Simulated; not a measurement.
Computed results, one entry a study.

```xyz
8
Lattice="2.725 0.000 0.000 -1.363 2.360 0.000 0.000 0.000 10.345" Properties=species:S:1:pos:R:3 pbc="T T T" subject="A hypothetical structure for BC" method="DFT, PBE, plane-wave PAW, files of the set soft_1, scalar-relativistic, no spin, cell and ions relaxed at zero pressure; PAW set soft_1" program="unnamed code" settings="cutoff 420 eV, 13×13×4 k-mesh, Fermi-Dirac occupations, smearing width 0.05 eV, PAW set soft 1" cost="1 run, 18 s in all on 4 threads of AMD EPYC 7B13 (Zen 3), shared host (the runs of this entry)" space_group_relaxed="P6_3/mmc" conventional_cell="a = 2.725, b = 2.725, c = 10.345 Å; α = 90.0°, β = 90.0°, γ = 120.0°" volume_per_atom="8.32 Å³ (guess 4.72)"
C     1.363    0.787    8.706
C     0.000    1.574    3.533
C     1.363    0.787    6.811
C     0.000    1.574    1.639
B     0.000    0.000    8.828
B     0.000    0.000    3.656
B     0.000    0.000    6.688
B     0.000    0.000    1.516
```

[Logs are printed without paths, hosts, clocks, repeated set-up lines and the standing remarks that a program may print on its own settings, such as how far it seeks lower states.]

[Hosts, paths, dates, database ids (printed as entryN), source tags and the programs' standing remarks are cut or masked in the printed files.]
